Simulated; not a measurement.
System: SiGeH2 (chair-type functionalised monolayer).

The cell holds 4 atoms: 1 Si, 1 Ge and 2 H. Cell: a = 3.973 Å, b = 3.973 Å, c = 30.700 Å, α = 90.0°, β = 90.0°, γ = 120.0°. Vacuum lies along c.

```xyz
4
Lattice="3.9728 0.0000 0.0000 -1.9864 3.4406 0.0000 0.0000 0.0000 30.7000" Properties=species:S:1:pos:R:3
Si    0.0000    2.2937   15.7363
Ge    1.9864    1.1469   15.0131
H     0.0000    2.2937   17.2368
H     1.9864    1.1469   13.4632
```

The structure was relaxed with PBE. The runs that relaxed it are not among those shown.

Gaps computed with an electronic-structure code without a self-energy: PBE 1.79 eV, PBE+SOC 1.74 eV, HSE06 2.68 eV and PBE0 3.40 eV.

Question: Estimate the G0W0@PBE gap with 6×6×1 mesh, 813 empty bands, screening to 90 eV, PAW set soft_1 files.

About 3.15 eV: on its mesh the run moves the gap from 1.79 eV by +1.35 eV. Among the scalar-relativistic levels given, PBE0 is nearest (+0.25 eV). Spin-orbit coupling is not in that value; its −0.05 eV at the PBE level would bring it to about 3.09 eV. Bands and cutoff are finite, so the gap is not at the basis limit. The miss can reach some tenths of an eV and take either sign; the mesh is an error of its own. The mesh in the plane is coarse for a sheet; gap and any exciton binding can still move on denser ones. The many-body steps are scalar-relativistic: spin-orbit coupling is not in them.

Measured cost of this study's runs, whether or not they are used above (SiGeH2, 4 atoms, cutoff 420 eV), all on 4 threads of AMD EPYC 9R45 (Zen 5), shared host:

| run | level | k-mesh | empty bands | screening cutoff | frequencies | wall time |
| --- | --- | --- | --- | --- | --- | --- |
| SCF and bands | PBE | 6×6×1 | – | – | – | 1.5 s |
| G0W0 | PBE | 6×6×1 | 813 | 90 eV | contour deformation | 3.6 min |
| SCF and bands | HSE06 | 3×3×1 | – | – | – | 7.1 s |
| SCF and bands | PBE, spin-orbit | 6×6×1 | – | – | – | 7.2 s |
| SCF and bands | PBE0 | 3×3×1 | – | – | – | 7 s |

[Paths, hosts, dates, memory and timing lines, banners, echoed tables and standing remarks are left out of the program output.]

[Logs are printed without paths, hosts, clocks, repeated set-up lines and the standing remarks that a program may print on its own settings, such as how far it seeks lower states.]

[Runs of the session that timed out or met a known fault of the program may be left out.]

[Cells called generated may have been cut or substituted from an entry of the Crystallography Open Database or the Materials Project.]

[Hosts, paths, dates, database ids (printed as entryN), source tags and the programs' standing remarks are cut or masked in the printed files.]
